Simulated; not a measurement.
Records of electronic-structure calculations.

```
A hypothetical structure for Tc3C
1.0
     1.39612   -4.58026    0.00000
     1.39612    4.58026    0.00000
     0.00000    0.00000    7.53714
Tc C
6 2
Direct
  0.41087 0.58913 0.75000
  0.58913 0.41087 0.25000
  0.12726 0.87274 0.92235
  0.87274 0.12726 0.07765
  0.12726 0.87274 0.57765
  0.87274 0.12726 0.42235
  0.73236 0.26764 0.75000
  0.26764 0.73236 0.25000
# method: DFT, PBE, plane-wave PAW, files of the set soft_1, scalar-relativistic, no spin, cell and ions relaxed at zero pressure; PAW set dft+soft_1 (and 1 further level or step)
# program: unnamed code
# settings of one run: cutoff 500 eV, 9×9×4 k-mesh, Fermi-Dirac occupations, smearing width 0.05 eV, PAW set dft+soft 1
# cost: 2 runs, 72 s in all on 4 threads of AMD EPYC 7R13 (Zen 3), shared host (the runs of this entry)
# notes: Bands cross the Fermi level, so it is a metal or semimetal at this level.
# space group, relaxed: Cmcm
# conventional cell: a = 2.792, b = 9.161, c = 7.537 Å; α = 90.0°, β = 90.0°, γ = 90.0°
# volume per atom: 12.05 Å³ (guess 12.30)
```

[Logs are printed without paths, hosts, clocks, repeated set-up lines and the standing remarks that a program may print on its own settings, such as how far it seeks lower states.]

[Hosts, paths, dates, database ids (printed as entryN), source tags and the programs' standing remarks are cut or masked in the printed files.]
